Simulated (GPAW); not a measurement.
# 1 ML Fe on Pt(111), fcc site, 1 substrate layers: a ladder in the plane-wave cutoff

Two starts of 1 ML Fe on Pt(111), fcc site, 1 substrate layers are run at each rung of the plane-wave cutoff. Which rung is enough?

Program: GPAW 26.7.0. Level of theory: revPBE; plane waves with GPAW's PAW setups, scalar-relativistic. Results are calculated unless marked as measured.

## Step 1: The structure

The cell holds 2 atoms: 1 Pt and 1 Fe. Its edges and angles: a = 2.773 Å, b = 2.773 Å, c = 16.107 Å, α = 90.0°, β = 90.0°, γ = 120.0°. pseudomorphic film on the substrate's lattice, hard-sphere layer spacings, unrelaxed, 14 A of vacuum. Vacuum lies along c.

As a file:

```
Pt Fe
1.0
     2.77313    0.00000    0.00000
    -1.38657    2.40160    0.00000
     0.00000    0.00000   16.10734
Pt Fe
1 1
Direct
  0.00000 0.00000 0.43458
  0.66667 0.33333 0.56542
```

## Step 2: Rung 1 (250 eV), start ferro +

The ladder starts at a low cutoff and climbs, to see from where on the results stand still.

File order1.py:

```python
import json
import numpy as np
from ase import Atoms
from ase.parallel import paropen, parprint
from gpaw import GPAW

atoms = Atoms(['Pt', 'Fe'],
    cell=[[2.773131, 0.0, 0.0],
         [-1.386566, 2.401602, 0.0],
         [0.0, 0.0, 16.107342]],
    scaled_positions=[[0.0, 0.0, 0.434584],
         [0.666667, 0.333333, 0.565416]],
    pbc=True,
    magmoms=[0.0, 2.8])
atoms.calc = GPAW(mode={'name': 'pw', 'ecut': 250},
    xc='revPBE',
    kpts={'size': (12, 12, 1), 'gamma': True},
    occupations={'name': 'fermi-dirac', 'width': 0.05},
    convergence={'density': 1e-05, 'energy': 1e-05},
    maxiter=200,
    symmetry={'tolerance': 1e-4},
    txt='order1.txt')
e = atoms.get_potential_energy(force_consistent=True)
res = {'free_energy': e, 'energy_sigma0': atoms.get_potential_energy(), 'fermi_energy': atoms.calc.get_fermi_level()}
res['moments'] = atoms.get_magnetic_moments().tolist()
res['total'] = atoms.get_magnetic_moment()
parprint('site moments (muB):', np.round(res['moments'], 3))
parprint(f"total moment: {res['total']:.3f} muB")
parprint(f'free energy: {e:.6f} eV')
atoms.calc.write('order1.gpw')
with paropen('results.json', 'w') as f:
    json.dump(res, f)
```

The run is started by

```bash
$ OMP_NUM_THREADS=1 mpirun -n 2 gpaw python order1.py > order1.log
```

Numbers of over 12 decimals in the logs are rounded to 6 here.

Log:

```text
site moments (muB): [0.317 3.038]
total moment: 3.441 muB
free energy: -12.541538 eV

--- order1.txt ---
Input parameters:
  mode=PW(ecut=250),
  convergence={'density': 1e-05, 'energy': 1e-05},
  kpts=MonkhorstPack(size=(12, 12, 1), gamma=True),
  maxiter=200,
  occupations=Occupations(name='fermi-dirac', width=0.05),
  symmetry=Symmetry(tolerance=0.0001),
  xc=XC(name='revPBE')

Diagonalizing LCAO Hamiltonian
Converting LCAO to pw mode

           Fe

       Pt

Atoms  # Å, Bohr magnetons
|   | symbol |        x |        y |        z |    initial magnetic moments |
|---|--------|----------|----------|----------|-----------------------------|
| 0 |     Pt | 0.000000 | 0.000000 | 6.999993 | ( 0.0000,  0.0000,  0.0000) |
| 1 |     Fe | 1.386567 | 0.800533 | 9.107349 | ( 0.0000,  0.0000,  2.8000) |

Unit cell  # Å
| periodic |         x |        y |         z |   lengths |     angles |
|----------|-----------|----------|-----------|-----------|------------|
|      yes |  2.773131 | 0.000000 |  0.000000 |  2.773131 |  90.000000 |
|      yes | -1.386566 | 2.401602 |  0.000000 |  2.773131 |  90.000000 |
|      yes |  0.000000 | 0.000000 | 16.107342 | 16.107342 | 120.000008 |

Number of symmetries: 6

BZ-sampling:
  Number of BZ points: 144
  Number of IBZ points: 19

  Monkhorst-Pack size: [12, 12, 1]
  Monkhorst-Pack shift: [0.041667, 0.041667, 0.0]

Plane wave coefficients: 989
Cutoff: 250.0 eV

Spin-components: 2 (collinear spins)
Bands:           21
Projectors:      12
Spin-degeneracy: 1
Datatype:        complex128

Parallelization:
  kpt:    2
  domain: 1
  band:   1

Density:
  Valence electrons: 24.0
  Components: 2
  Grid points: [12 12 60]
  Charge: 0.0  # |e|

Potential:
  Grid points: [12 12 60]

[... setups left out ...]
Reference energy: -535008.897575  # eV

eigensolver:
  PPCG
  Converge bands: occupied
  niter=2

density mixing:
  MSR1-Mixer
  Pratt-step length: 0.05
  Maximum mixing coefficient: 0.75
  Old densities: 10
  SVD Regularization: 0.005
  Good broyden scale: 1.0
  Trust region scale: 1.0
  Backstep threshold: 4.0
  History deletion threshold: 6.0
  Fourier metric: weight=20.0, sigma=0.015

occupation numbers:
  Fermi-Dirac:
    width: 0.0500  # eV

poisson solver:
  ecut: 2000.0  # eV

xc functional:
  name: revPBE with 2 nearest neighbor stencil

convergence criteria:
- Maximum integral of absolute [dens]ity change: 1e-05 electrons / valence electron
- Maximum [total energy] change in last 3 cyles: 1e-05 eV / valence electron
- Maximum integral of absolute [eigenst]ate change: 4e-08 eV^2 / valence electron
maximum number of iterations: 200

SCF iterations
|iter     |      energy | eigst |  dens |  magmom |
|---------|-------------|-------|-------|---------|
|iter:   1|       0s |  -15.798525 | -0.11 |       |  +2.8030|
|iter:   2|       0s |  -13.890709 | -0.86 | -0.55 |  +2.7403|
|iter:   3|       0s |  -12.737317 | -1.80 | -0.85 |  +2.7726|
|iter:   4|       1s |  -12.897389 | -1.64 | -1.04 |  +2.8783|
|iter:   5|       1s |  -12.511646 | -1.92 | -0.99 |  +2.9807|
|iter:   6|       1s |  -12.478444 | -2.49 | -1.25 |  +3.0695|
|iter:   7|       1s |  -12.498268 | -3.09 | -1.39 |  +3.1557|
|iter:   8|       2s |  -12.524586 | -2.88 | -1.49 |  +3.2906|
|iter:   9|       2s |  -12.533709 | -3.09 | -1.73 |  +3.4073|
|iter:  10|       2s |  -12.532428 | -3.89 | -1.91 |  +3.4138|
|iter:  11|       2s |  -12.533832 | -4.15 | -2.25 |  +3.4315|
|iter:  12|       3s |  -12.534371 | -4.11 | -2.43 |  +3.4437|
|iter:  13|       3s |  -12.534432 | -4.84 | -2.91 |  +3.4441|
|iter:  14|       3s |  -12.534425c| -6.13 | -3.33 |  +3.4422|
|iter:  15|       3s |  -12.534423c| -6.57 | -3.71 |  +3.4411|
|iter:  16|       4s |  -12.534423c| -7.85c| -4.31 |  +3.4411|
|iter:  17|       4s |  -12.534422c| -7.49c| -4.65 |  +3.4409|
|iter:  18|       4s |  -12.534422c| -8.21c| -5.13c|  +3.4409|

Converged in 18 steps
Energy contributions relative to reference atoms: (reference = -535008.897575)

Energy contributions:
  Kinetic:          -4.260715
  Coulomb:           1.798636
  Zero:              0.764955
  External:          0.000000
  Xc:              -10.830183
  Entropy:          -0.014231
  Spinorbit:         0.000000
  ----------------------------
  Free energy:     -12.541538
  Extrapolated:    -12.534422

dipole moment: (-2.553304, -9.494762, 0.024683)  # |e|*Ang

Total magnetic moment: (0.000000, 0.000000, 3.440913)

Local magnetic moments
|        x |        y |        z |
|----------|----------|----------|
| 0.000000 | 0.000000 | 0.317031 |  # Pt   0
| 0.000000 | 0.000000 | 3.038021 |  # Fe   1

Fermi level: -0.502
Eigenvalues  # (at kpt = [-0.000, -0.000, 0.000])
| band index |      eig [eV] | occ [0-1] |      eig [eV] | occ [0-1] |
|------------|---------------|-----------|---------------|-----------|
|          0 |       -53.237 |     1.000 |       -53.024 |     1.000 |
|        ... |               |           |               |           |
|          5 |        -4.023 |     1.000 |        -3.739 |     1.000 |
|          6 |        -4.023 |     1.000 |        -3.739 |     1.000 |
|          7 |        -3.768 |     1.000 |        -2.594 |     1.000 |
|          8 |        -3.227 |     1.000 |        -1.737 |     1.000 |
|          9 |        -3.227 |     1.000 |        -1.737 |     1.000 |
|         10 |        -2.578 |     1.000 |        -0.536 |     0.662 |
|         11 |        -2.578 |     1.000 |        -0.046 |     0.000 |
|         12 |        -2.505 |     1.000 |        -0.046 |     0.000 |
|         13 |        -1.385 |     1.000 |         0.197 |     0.000 |
|         14 |        -1.385 |     1.000 |         0.815 |     0.000 |
|         15 |        -0.049 |     0.000 |         0.815 |     0.000 |
|         16 |         3.649 |     0.000 |         3.777 |     0.000 |
|         17 |         3.957 |     0.000 |         4.129 |     0.000 |
|         18 |         5.685 |     0.000 |         5.806 |     0.000 |
|         19 |         6.711 |     0.000 |         6.947 |     0.000 |
|         20 |         9.704 |     0.000 |         9.887 |     0.000 |

No gap
No difference between direct/indirect transitions
```

Run time: 8.9 s. Hardware: 2 MPI ranks of AMD EPYC 9R45, shared host; peak memory 0.37 GiB; 15 s of CPU time.

This step gave:

```yaml
magnetization: 3.441 μB
final_state: ferromagnetic
largest_moment: 3.038 μB
```

After 18 cycles the largest moment stands at 3.04 μB.

## Step 3: Rung 1 (250 eV), start antiferro q=(0,1/2,0) +-

The second start gives the energy difference between the two end states, the quantity that is followed up the ladder. Its q is in fractions of the reciprocal vectors of the first run's cell.

File order2.py:

```python
import json
import numpy as np
from ase import Atoms
from ase.parallel import paropen, parprint
from gpaw import GPAW

atoms = Atoms(['Pt', 'Pt', 'Fe', 'Fe'],
    cell=[[2.773131, 0.0, 0.0],
         [-2.773132, 4.803204, 0.0],
         [0.0, 0.0, 16.107342]],
    scaled_positions=[[0.0, 0.0, 0.434584],
         [0.0, 0.5, 0.434584],
         [0.666667, 0.1666665, 0.565416],
         [0.666667, 0.6666665, 0.565416]],
    pbc=True,
    magmoms=[0.0, 0.0, 2.8, -2.8])
atoms.calc = GPAW(mode={'name': 'pw', 'ecut': 250},
    xc='revPBE',
    kpts={'size': (12, 6, 1), 'gamma': True},
    occupations={'name': 'fermi-dirac', 'width': 0.05},
    convergence={'density': 1e-05, 'energy': 1e-05},
    maxiter=200,
    symmetry={'tolerance': 1e-4},
    txt='order2.txt')
e = atoms.get_potential_energy(force_consistent=True)
res = {'free_energy': e, 'energy_sigma0': atoms.get_potential_energy(), 'fermi_energy': atoms.calc.get_fermi_level()}
res['moments'] = atoms.get_magnetic_moments().tolist()
res['total'] = atoms.get_magnetic_moment()
parprint('site moments (muB):', np.round(res['moments'], 3))
parprint(f"total moment: {res['total']:.3f} muB")
parprint(f'free energy: {e:.6f} eV')
atoms.calc.write('order2.gpw')
with paropen('results.json', 'w') as f:
    json.dump(res, f)
```

The run is started by

```bash
$ OMP_NUM_THREADS=1 mpirun -n 2 gpaw python order2.py > order2.log
```

Log:

```text
site moments (muB): [ 0.077 -0.077  3.015 -3.015]
total moment: -0.000 muB
free energy: -24.710204 eV

--- order2.txt ---
Input parameters:
  mode=PW(ecut=250),
  convergence={'density': 1e-05, 'energy': 1e-05},
  kpts=MonkhorstPack(size=(12, 6, 1), gamma=True),
  maxiter=200,
  occupations=Occupations(name='fermi-dirac', width=0.05),
  symmetry=Symmetry(tolerance=0.0001),
  xc=XC(name='revPBE')

Diagonalizing LCAO Hamiltonian
Converting LCAO to pw mode

            Fe
               Fe

        Pt
           Pt

Atoms  # Å, Bohr magnetons
|   | symbol |         x |        y |        z |    initial magnetic moments |
|---|--------|-----------|----------|----------|-----------------------------|
| 0 |     Pt |  0.000000 | 0.000000 | 6.999993 | ( 0.0000,  0.0000,  0.0000) |
| 1 |     Pt | -1.386566 | 2.401602 | 6.999993 | ( 0.0000,  0.0000,  0.0000) |
| 2 |     Fe |  1.386567 | 0.800533 | 9.107349 | ( 0.0000,  0.0000,  2.8000) |
| 3 |     Fe |  0.000001 | 3.202135 | 9.107349 | ( 0.0000,  0.0000, -2.8000) |

Number of symmetries: 1

BZ-sampling:
  Number of BZ points: 72
  Number of IBZ points: 38

  Monkhorst-Pack size: [12, 6, 1]
  Monkhorst-Pack shift: [0.041667, 0.083333, 0.0]

Plane wave coefficients: 1964
Cutoff: 250.0 eV

Spin-components: 2 (collinear spins)
Bands:           33
Projectors:      24
Spin-degeneracy: 1
Datatype:        complex128

Parallelization:
  kpt:    2
  domain: 1
  band:   1

Density:
  Valence electrons: 48.0
  Components: 2
  Grid points: [12 21 60]
  Charge: 0.0  # |e|

Potential:
  Grid points: [12 21 60]

[... setups left out ...]
Reference energy: -1070017.795151  # eV

[...]
|iter:  27|      38s |  -24.681534c| -7.91c| -4.93 |  -0.0000|
|iter:  28|      39s |  -24.681534c| -8.12c| -5.16c|  -0.0000|

Converged in 28 steps
Energy contributions relative to reference atoms: (reference = -1070017.795151)

Energy contributions:
  Kinetic:         -10.422830
  Coulomb:           5.114983
  Zero:              1.525532
  External:          0.000000
  Xc:              -20.870548
  Entropy:          -0.057341
  Spinorbit:         0.000000
  ----------------------------
  Free energy:     -24.710204
  Extrapolated:    -24.681534

dipole moment: (-5.099968, -18.975739, 0.051508)  # |e|*Ang

Total magnetic moment: (0.000000, 0.000000, -0.000009)

Local magnetic moments
|        x |        y |         z |
|----------|----------|-----------|
| 0.000000 | 0.000000 |  0.077351 |  # Pt   0
| 0.000000 | 0.000000 | -0.077355 |  # Pt   1
| 0.000000 | 0.000000 |  3.014657 |  # Fe   2
| 0.000000 | 0.000000 | -3.014661 |  # Fe   3

Fermi level: -0.474
Eigenvalues  # (at kpt = [-0.000, 0.000, 0.000])
| band index |      eig [eV] | occ [0-1] |      eig [eV] | occ [0-1] |
|------------|---------------|-----------|---------------|-----------|
|          0 |       -53.452 |     1.000 |       -53.452 |     1.000 |
|        ... |               |           |               |           |
|         16 |        -2.950 |     1.000 |        -2.950 |     1.000 |
|         17 |        -2.672 |     1.000 |        -2.672 |     1.000 |
|         18 |        -2.566 |     1.000 |        -2.566 |     1.000 |
|         19 |        -2.063 |     1.000 |        -2.063 |     1.000 |
[...]
|         29 |         0.697 |     0.000 |         0.697 |     0.000 |
|         30 |         1.959 |     0.000 |         1.959 |     0.000 |
|         31 |         3.723 |     0.000 |         3.723 |     0.000 |
|         32 |         4.064 |     0.000 |         4.064 |     0.000 |

No gap
No difference between direct/indirect transitions
```

Elapsed: 44 s, on 2 MPI ranks; peak memory 0.49 GiB.

Spin moment in the augmentation sphere by atom:

| atom | spin moment in the augmentation sphere (μB) |
| --- | --- |
| Pt1 | 0.08 |
| Pt2 | -0.08 |
| Fe3 | 3.01 |
| Fe4 | -3.01 |

Read from the output:

| Item | Value |
| --- | --- |
| magnetization | 0 μB |
| final state | antiferromagnetic |

This start lies +186.4 meV a seeded atom from the first; its largest moment is 3.01 μB.

## Step 4: Rung 2 (325 eV), start ferro +

order1.py is the script of step 2 with these lines changed:

```diff
@@ -14,3 +14,3 @@
     magmoms=[0.0, 2.8])
-atoms.calc = GPAW(mode={'name': 'pw', 'ecut': 250},
+atoms.calc = GPAW(mode={'name': 'pw', 'ecut': 325},
     xc='revPBE',
```

The run is started by

```bash
$ OMP_NUM_THREADS=1 mpirun -n 2 gpaw python order1.py > order1.log
```

Log:

```text
site moments (muB): [0.321 3.042]
total moment: 3.447 muB
free energy: -13.111353 eV

--- order1.txt ---
Input parameters:
  mode=PW(ecut=325),
  convergence={'density': 1e-05, 'energy': 1e-05},
  kpts=MonkhorstPack(size=(12, 12, 1), gamma=True),
  maxiter=200,
  occupations=Occupations(name='fermi-dirac', width=0.05),
  symmetry=Symmetry(tolerance=0.0001),
  xc=XC(name='revPBE')

Diagonalizing LCAO Hamiltonian
[...]
|          7 |        -3.760 |     1.000 |        -2.576 |     1.000 |
|          8 |        -3.234 |     1.000 |        -1.733 |     1.000 |
[...]
|         17 |         3.994 |     0.000 |         4.140 |     0.000 |
|         18 |         5.739 |     0.000 |         5.829 |     0.000 |
|         19 |         6.757 |     0.000 |         6.983 |     0.000 |
|         20 |         9.740 |     0.000 |         9.905 |     0.000 |

No gap
No difference between direct/indirect transitions

[key lines of the parts left out:]
Free energy:     -13.111353
Converged in 18 steps
dipole moment: (-2.541483, -9.482257, 0.024243)  # |e|*Ang
Fermi level: -0.510
```

It took 7.5 s on 2 MPI ranks; peak memory 0.39 GiB.

Numbers from this step:

- magnetization: 3.447 μB
- final state: ferromagnetic
- largest moment: 3.042 μB

The largest moment is that of rung 1, at 0.98 times its CPU time.

## Step 5: Rung 2 (325 eV), start antiferro q=(0,1/2,0) +-

order2.py is the script of step 3 with these lines changed:

```diff
@@ -16,3 +16,3 @@
     magmoms=[0.0, 0.0, 2.8, -2.8])
-atoms.calc = GPAW(mode={'name': 'pw', 'ecut': 250},
+atoms.calc = GPAW(mode={'name': 'pw', 'ecut': 325},
     xc='revPBE',
```

The run is started by

```bash
$ OMP_NUM_THREADS=1 mpirun -n 2 gpaw python order2.py > order2.log
```

Log:

```text
site moments (muB): [ 0.078 -0.078  3.018 -3.018]
total moment: -0.000 muB
free energy: -25.849808 eV

--- order2.txt ---
Input parameters:
  mode=PW(ecut=325),
  convergence={'density': 1e-05, 'energy': 1e-05},
  kpts=MonkhorstPack(size=(12, 6, 1), gamma=True),
  maxiter=200,
  occupations=Occupations(name='fermi-dirac', width=0.05),
  symmetry=Symmetry(tolerance=0.0001),
  xc=XC(name='revPBE')

[...]
|         18 |        -2.554 |     1.000 |        -2.554 |     1.000 |
|         19 |        -2.058 |     1.000 |        -2.058 |     1.000 |
[...]
|         29 |         0.704 |     0.000 |         0.704 |     0.000 |
|         30 |         1.974 |     0.000 |         1.974 |     0.000 |
|         31 |         3.765 |     0.000 |         3.765 |     0.000 |
|         32 |         4.087 |     0.000 |         4.087 |     0.000 |

No gap
No difference between direct/indirect transitions

[key lines of the parts left out:]
Free energy:     -25.849808
Converged in 21 steps
dipole moment: (-5.083105, -18.937290, 0.050054)  # |e|*Ang
Fermi level: -0.479
```

Wall time 43 s (2 MPI ranks); peak memory 0.57 GiB.

Numbers from this step:

```
magnetization  : 0 μB
final state    : antiferromagnetic
largest moment : 3.018 μB
```

This start lies +186.4 meV a seeded atom from the first, a change of +0.0 meV since rung 1; its largest moment is 3.02 μB.

## Step 6: Rung 3 (400 eV), start ferro +

order1.py is the script of step 4 with these lines changed:

```diff
@@ -14,3 +14,3 @@
     magmoms=[0.0, 2.8])
-atoms.calc = GPAW(mode={'name': 'pw', 'ecut': 325},
+atoms.calc = GPAW(mode={'name': 'pw', 'ecut': 400},
     xc='revPBE',
```

The run is started by

```bash
$ OMP_NUM_THREADS=1 mpirun -n 2 gpaw python order1.py > order1.log
```

Log:

```text
site moments (muB): [0.321 3.045]
total moment: 3.444 muB
free energy: -13.413473 eV

--- order1.txt ---
Input parameters:
  mode=PW(ecut=400),
  convergence={'density': 1e-05, 'energy': 1e-05},
  kpts=MonkhorstPack(size=(12, 12, 1), gamma=True),
  maxiter=200,
  occupations=Occupations(name='fermi-dirac', width=0.05),
  symmetry=Symmetry(tolerance=0.0001),
  xc=XC(name='revPBE')

Diagonalizing LCAO Hamiltonian
[...]
|          7 |        -3.768 |     1.000 |        -2.577 |     1.000 |
|          8 |        -3.244 |     1.000 |        -1.740 |     1.000 |
[...]
|         17 |         4.000 |     0.000 |         4.149 |     0.000 |
|         18 |         5.774 |     0.000 |         5.861 |     0.000 |
|         19 |         6.777 |     0.000 |         7.011 |     0.000 |
|         20 |         9.760 |     0.000 |         9.928 |     0.000 |

No gap
No difference between direct/indirect transitions

[key lines of the parts left out:]
Free energy:     -13.413473
Converged in 18 steps
dipole moment: (-2.552146, -9.466103, 0.024314)  # |e|*Ang
Fermi level: -0.512
```

Wall time 9.4 s (2 MPI ranks); peak memory 0.42 GiB.

Read from the output:

| Item | Value |
| --- | --- |
| magnetization | 3.444 μB |
| final state | ferromagnetic |
| largest moment | 3.045 μB |

The largest moment is that of rung 2, at 1.3 times its CPU time.

## Step 7: Rung 3 (400 eV), start antiferro q=(0,1/2,0) +-

order2.py is the script of step 5 with these lines changed:

```diff
@@ -16,3 +16,3 @@
     magmoms=[0.0, 0.0, 2.8, -2.8])
-atoms.calc = GPAW(mode={'name': 'pw', 'ecut': 325},
+atoms.calc = GPAW(mode={'name': 'pw', 'ecut': 400},
     xc='revPBE',
```

The run is started by

```bash
$ OMP_NUM_THREADS=1 mpirun -n 2 gpaw python order2.py > order2.log
```

Log:

```text
site moments (muB): [ 0.078 -0.078  3.02  -3.02 ]
total moment: 0.000 muB
free energy: -26.453727 eV

--- order2.txt ---
Input parameters:
  mode=PW(ecut=400),
  convergence={'density': 1e-05, 'energy': 1e-05},
  kpts=MonkhorstPack(size=(12, 6, 1), gamma=True),
  maxiter=200,
  occupations=Occupations(name='fermi-dirac', width=0.05),
  symmetry=Symmetry(tolerance=0.0001),
  xc=XC(name='revPBE')

[...]
|         18 |        -2.552 |     1.000 |        -2.552 |     1.000 |
|         19 |        -2.062 |     1.000 |        -2.062 |     1.000 |
[...]
|         29 |         0.711 |     0.000 |         0.711 |     0.000 |
|         30 |         1.981 |     0.000 |         1.981 |     0.000 |
|         31 |         3.790 |     0.000 |         3.790 |     0.000 |
|         32 |         4.095 |     0.000 |         4.095 |     0.000 |

No gap
No difference between direct/indirect transitions

[key lines of the parts left out:]
Free energy:     -26.453727
Converged in 27 steps
dipole moment: (-5.103231, -18.907328, 0.050058)  # |e|*Ang
Fermi level: -0.479
```

It took 87 s on 2 MPI ranks; peak memory 0.67 GiB.

Numbers from this step:

| Quantity | Value |
| --- | --- |
| magnetization | 0 μB |
| final state | antiferromagnetic |
| largest moment | 3.020 μB |

This start lies +186.6 meV a seeded atom from the first, a change of +0.2 meV since rung 2; its largest moment is 3.02 μB.

(Part 1 of 2 ends here.)

[Logs and program files are shortened in this print: banners, set-up blocks, solver, clock and traceback lines can be left out without a mark of their own.]

[Logs are printed without paths, hosts, clocks, repeated set-up lines and the standing remarks that a program may print on its own settings, such as how far it seeks lower states.]

[Hosts, paths, dates, database ids (printed as entryN), source tags and the programs' standing remarks are cut or masked in the printed files.]

[Where a cell is said to come from a database of computed structures, the database is the Materials Project.]
